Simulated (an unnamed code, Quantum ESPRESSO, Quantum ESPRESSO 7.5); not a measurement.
## Complex bands of TlCl, caesium chloride type, lattice constant set to 3.851 Å

Aim: how fast states decay in the gap of TlCl, caesium chloride type, lattice constant set to 3.851 Å.

Calculated with Quantum ESPRESSO 7.5; plane-wave DFT, LDA, GBRV ultrasoft pseudopotentials (cross-check by the unnamed code with PAW datasets).

The structure was built from a prototype and need not be the compound's stable phase.

## Step 1: Starting point

Symmetry: Pm-3m, No. 221, cubic system. Conventional cell: a = 3.851 Å, b = 3.851 Å, c = 3.851 Å, α = 90.00°, β = 90.00°, γ = 90.00°. Nearest to Tl lie 8 Cl at 3.34 Å. Cl has 8 Tl at 3.34 Å nearest. Farther neighbours and most contacts between anions are not listed.

## Step 2: Self-consistent run

pwcond needs a cell whose third axis lies along the current and stands perpendicular to the other two.

scf.in

```
&control
  prefix = 'scf'
  outdir = './out'
  pseudo_dir = './pseudo'
  calculation = 'scf'
  tprnfor = .true.
/
&system
  ibrav = 0
  nat = 2
  ntyp = 2
  ecutwfc = 40
  ecutrho = 200
  occupations = 'fixed'
  nbnd = 14
/
&electrons
  conv_thr = 1e-09
  mixing_beta = 0.6
  electron_maxstep = 120
/
ATOMIC_SPECIES
  Tl  204.3800  tl_lda_v1.2.uspp.F.UPF
  Cl  35.4500  cl_lda_v1.4.uspp.F.UPF
CELL_PARAMETERS angstrom
  3.85100000000000 0.00000000000000 0.00000000000000
  0.00000000000000 3.85100000000000 0.00000000000000
  0.00000000000000 0.00000000000000 3.85100000000000
ATOMIC_POSITIONS crystal
  Tl  0.000000000000 0.000000000000 0.000000000000
  Cl  0.500000000000 0.500000000000 0.500000000000
K_POINTS automatic
  6 6 6 0 0 0
```

On the command line:

```console
$ OMP_NUM_THREADS=1 mpirun -n 2 pw.x -nk 2 -in scf.in > scf.out
```

What it wrote:

```text
Program PWSCF v.7.5 starts
[citation notice left out]

     Parallel version (MPI & OpenMP), running on       2 processor cores
     Number of MPI processes:                 2
     Threads/MPI process:                     1

     MPI processes distributed on     1 nodes
[...]
Current dimensions of program PWSCF are:
     Max number of different atomic species (ntypx) = 10
     Max number of k-points (npk) =  40000
     Max angular momentum in pseudopotentials (lmaxx) =  4
     Message from routine setup:
     using ibrav=0 with symmetry is DISCOURAGED, use correct ibrav instead

     K-points division:     npool     =       2
     Subspace diagonalization in iterative solution of the eigenvalue problem:
     a serial algorithm will be used

     G-vector sticks info
     --------------------
     sticks:   dense  smooth     PW     G-vecs:    dense   smooth      PW
     Sum         845     673    213                18349    13205    2325

     Using Slab Decomposition

     bravais-lattice index     =            0
     lattice parameter (alat)  =       7.2773  a.u.
     unit-cell volume          =     385.4048 (a.u.)^3
     number of atoms/cell      =            2
     number of atomic types    =            2
     number of electrons       =        20.00
     number of Kohn-Sham states=           14
     kinetic-energy cutoff     =      40.0000  Ry
     charge density cutoff     =     200.0000  Ry
     scf convergence threshold =      1.0E-09
     mixing beta               =       0.6000
     number of iterations used =            8  plain     mixing
     Exchange-correlation=  SLA  PZ   NOGX NOGC
                           (   1   1   0   0   0   0   0)

     celldm(1)=   7.277335  celldm(2)=   0.000000  celldm(3)=   0.000000
     celldm(4)=   0.000000  celldm(5)=   0.000000  celldm(6)=   0.000000

     crystal axes: (cart. coord. in units of alat)
               a(1) = (   1.000000   0.000000   0.000000 )
               a(2) = (   0.000000   1.000000   0.000000 )
               a(3) = (   0.000000   0.000000   1.000000 )

     reciprocal axes: (cart. coord. in units 2 pi/alat)
               b(1) = (  1.000000  0.000000  0.000000 )
               b(2) = (  0.000000  1.000000  0.000000 )
               b(3) = (  0.000000  0.000000  1.000000 )

     PseudoPot. # 1 for Tl read from file:
     ./pseudo/tl_lda_v1.2.uspp.F.UPF
     Pseudo is Ultrasoft + core correction, Zval = 13.0
     Generated by new atomic code, or converted to UPF format
     Using radial grid of  899 points,  6 beta functions with:
                l(1) =   0
                l(2) =   0
                l(3) =   1
                l(4) =   1
                l(5) =   2
                l(6) =   2
     Q(r) pseudized with  6 coefficients,  rinner =    1.100   1.100   1.100
                                                       1.100   1.100

     PseudoPot. # 2 for Cl read from file:
     ./pseudo/cl_lda_v1.4.uspp.F.UPF
     Pseudo is Ultrasoft + core correction, Zval =  7.0
     Generated by new atomic code, or converted to UPF format
     Using radial grid of  909 points,  6 beta functions with:
                l(1) =   0
                l(2) =   0
                l(3) =   1
                l(4) =   1
                l(5) =   2
                l(6) =   2
     Q(r) pseudized with  8 coefficients,  rinner =    1.300   1.300   1.300
                                                       1.300   1.300

     atomic species   valence    mass     pseudopotential
     Tl               13.00   204.38000     Tl( 1.00)
     Cl                7.00    35.45000     Cl( 1.00)

     48 Sym. Ops., with inversion, found

   Cartesian axes

     site n.     atom                  positions (alat units)
         1        Tl     tau(   1) = (   0.0000000   0.0000000   0.0000000  )
         2        Cl     tau(   2) = (   0.5000000   0.5000000   0.5000000  )

     number of k points=    20
                       cart. coord. in units 2pi/alat
        k(    1) = (   0.0000000   0.0000000   0.0000000), wk =   0.0092593
        k(    2) = (   0.0000000   0.0000000   0.1666667), wk =   0.0555556
        k(    3) = (   0.0000000   0.0000000   0.3333333), wk =   0.0555556
        k(    4) = (   0.0000000   0.0000000  -0.5000000), wk =   0.0277778
        k(    5) = (   0.0000000   0.1666667   0.1666667), wk =   0.1111111
        k(    6) = (   0.0000000   0.1666667   0.3333333), wk =   0.2222222
        k(    7) = (   0.0000000   0.1666667  -0.5000000), wk =   0.1111111
        k(    8) = (   0.0000000   0.3333333   0.3333333), wk =   0.1111111
        k(    9) = (   0.0000000   0.3333333  -0.5000000), wk =   0.1111111
        k(   10) = (   0.0000000  -0.5000000  -0.5000000), wk =   0.0277778
[...]
k(   20) = (  -0.5000000  -0.5000000  -0.5000000), wk =   0.0092593

     Dense  grid:    18349 G-vectors     FFT dimensions: (  36,  36,  36)

     Smooth grid:    13205 G-vectors     FFT dimensions: (  30,  30,  30)

     Estimated max dynamical RAM per process >      44.72 MB

     Estimated total dynamical RAM >      84.96 MB

     Check: negative core charge=   -0.000007

     Initial potential from superposition of free atoms

     starting charge      19.9966, renormalised to      20.0000

     negative rho (up, down):  6.660E-02 0.000E+00
     Starting wfcs are   13 randomized atomic wfcs +    1 random wfcs

     total cpu time spent up to now is        0.8 secs

     per-process dynamical memory:    42.7 Mb

     Self-consistent Calculation

     iteration #  1     ecut=    40.00 Ry     beta= 0.60
     Davidson diagonalization with overlap
     ethr =  1.00E-02,  avg # of iterations =  5.0

     Threshold (ethr) on eigenvalues was too large:
     Diagonalizing with lowered threshold

     Davidson diagonalization with overlap
     ethr =  3.86E-04,  avg # of iterations =  3.4

     negative rho (up, down):  6.671E-02 0.000E+00

     total cpu time spent up to now is        1.2 secs

     total energy              =    -178.25169021 Ry
     estimated scf accuracy    <       0.07624745 Ry

     iteration #  2     ecut=    40.00 Ry     beta= 0.60
[...]
negative rho (up, down):  6.612E-02 0.000E+00

[...]
total energy              =    -178.27416428 Ry
     estimated scf accuracy    <       0.02386931 Ry

     iteration #  3     ecut=    40.00 Ry     beta= 0.60
[...]
negative rho (up, down):  6.570E-02 0.000E+00

[...]
total energy              =    -178.27900395 Ry
     estimated scf accuracy    <       0.00050544 Ry

     iteration #  4     ecut=    40.00 Ry     beta= 0.60
[...]
negative rho (up, down):  6.567E-02 0.000E+00

[...]
total energy              =    -178.27912292 Ry
     estimated scf accuracy    <       0.00001171 Ry

     iteration #  5     ecut=    40.00 Ry     beta= 0.60
[...]
negative rho (up, down):  6.567E-02 0.000E+00

[...]
total energy              =    -178.27913010 Ry
     estimated scf accuracy    <       0.00000125 Ry

     iteration #  6     ecut=    40.00 Ry     beta= 0.60
[...]
negative rho (up, down):  6.566E-02 0.000E+00

[...]
total energy              =    -178.27913054 Ry
     estimated scf accuracy    <       0.00000065 Ry

     iteration #  7     ecut=    40.00 Ry     beta= 0.60
[...]
negative rho (up, down):  6.566E-02 0.000E+00

[...]
total energy              =    -178.27913069 Ry
     estimated scf accuracy    <          2.7E-09 Ry

     iteration #  8     ecut=    40.00 Ry     beta= 0.60
[...]
negative rho (up, down):  6.566E-02 0.000E+00

[...]
total energy              =    -178.27913069 Ry
     estimated scf accuracy    <          4.3E-09 Ry

     iteration #  9     ecut=    40.00 Ry     beta= 0.60
[...]
negative rho (up, down):  6.566E-02 0.000E+00

[...]
End of self-consistent calculation

          k = 0.0000 0.0000 0.0000 (  1647 PWs)   bands (ev):

    -8.7412  -4.9738  -4.9738  -4.7331  -4.7331  -4.7331   0.1826   3.4111
     3.4111   3.4111  12.4586  12.4586  12.4586  12.5027

          k = 0.0000 0.0000 0.1667 (  1659 PWs)   bands (ev):

    -8.6805  -4.9704  -4.9305  -4.7537  -4.7537  -4.7318  -0.0324   3.5152
     3.5152   3.6054  10.3103  12.1512  12.1512  12.6687

          k = 0.0000 0.0000 0.3333 (  1662 PWs)   bands (ev):

    -8.5531  -4.9634  -4.8472  -4.7940  -4.7940  -4.7279  -0.4397   3.7360
     3.7360   4.2170   8.0165  11.5360  11.5360  13.1088

          k = 0.0000 0.0000-0.5000 (  1654 PWs)   bands (ev):

    -8.4858  -4.9598  -4.8136  -4.8136  -4.8086  -4.7261  -0.6323   3.8539
     3.8539   4.8552   6.7516  11.2312  11.2312  13.4430

          k = 0.0000 0.1667 0.1667 (  1647 PWs)   bands (ev):

    -8.6275  -4.9475  -4.9037  -4.7671  -4.7540  -4.7477  -0.0837   3.0110
     3.5988   4.1564   9.8980  10.8274  12.0361  13.4281

          k = 0.0000 0.1667 0.3333 (  1645 PWs)   bands (ev):

    -8.5169  -4.9339  -4.8225  -4.7909  -4.7894  -4.7451  -0.2607   2.9624
     3.7733   4.4463   8.2359  10.6438  11.7336  13.7663

[...]
highest occupied, lowest unoccupied level (ev):     4.8552    6.7516

!    total energy              =    -178.27913070 Ry
     estimated scf accuracy    <          2.0E-10 Ry

     The total energy is the sum of the following terms:
     one-electron contribution =     -30.32312833 Ry
     hartree contribution      =      28.27262704 Ry
     xc contribution           =     -71.17874986 Ry
     ewald contribution        =    -105.04987956 Ry

     convergence has been achieved in   9 iterations

     negative rho (up, down):  6.566E-02 0.000E+00

     Forces acting on atoms (cartesian axes, Ry/au):

     atom    1 type  1   force =     0.00000000    0.00000000    0.00000000
     atom    2 type  2   force =     0.00000000    0.00000000    0.00000000

     Total force =     0.000000     Total SCF correction =     0.000000

[...]
=------------------------------------------------------------------------------=
   JOB DONE.
=------------------------------------------------------------------------------=
```

It took 3.5 s on 2 MPI ranks of AMD EPYC 9R45, shared host; peak memory 0.18 GiB.

Read from the output:

```
free energy                          : -2425.6111 eV
valence top, on the run's zero       : 4.855 eV
conduction bottom, on the run's zero : 6.752 eV
gap by band count                    : 1.896 eV
```

The run needed 9 iterations to bring the estimated error under 1e-09 Ry.

(Part 1 of 4 ends here.)

[Logs are printed without paths, hosts, clocks, repeated set-up lines and the standing remarks that a program may print on its own settings, such as how far it seeks lower states.]

[Hosts, paths, dates, database ids (printed as entryN), source tags and the programs' standing remarks are cut or masked in the printed files.]

[Maps of the electrostatic potential energy from the unnamed code leave out the sawtooth potential of an applied field or a dipole correction, so their vacuum need not be flat; planar profiles and work functions include it.]
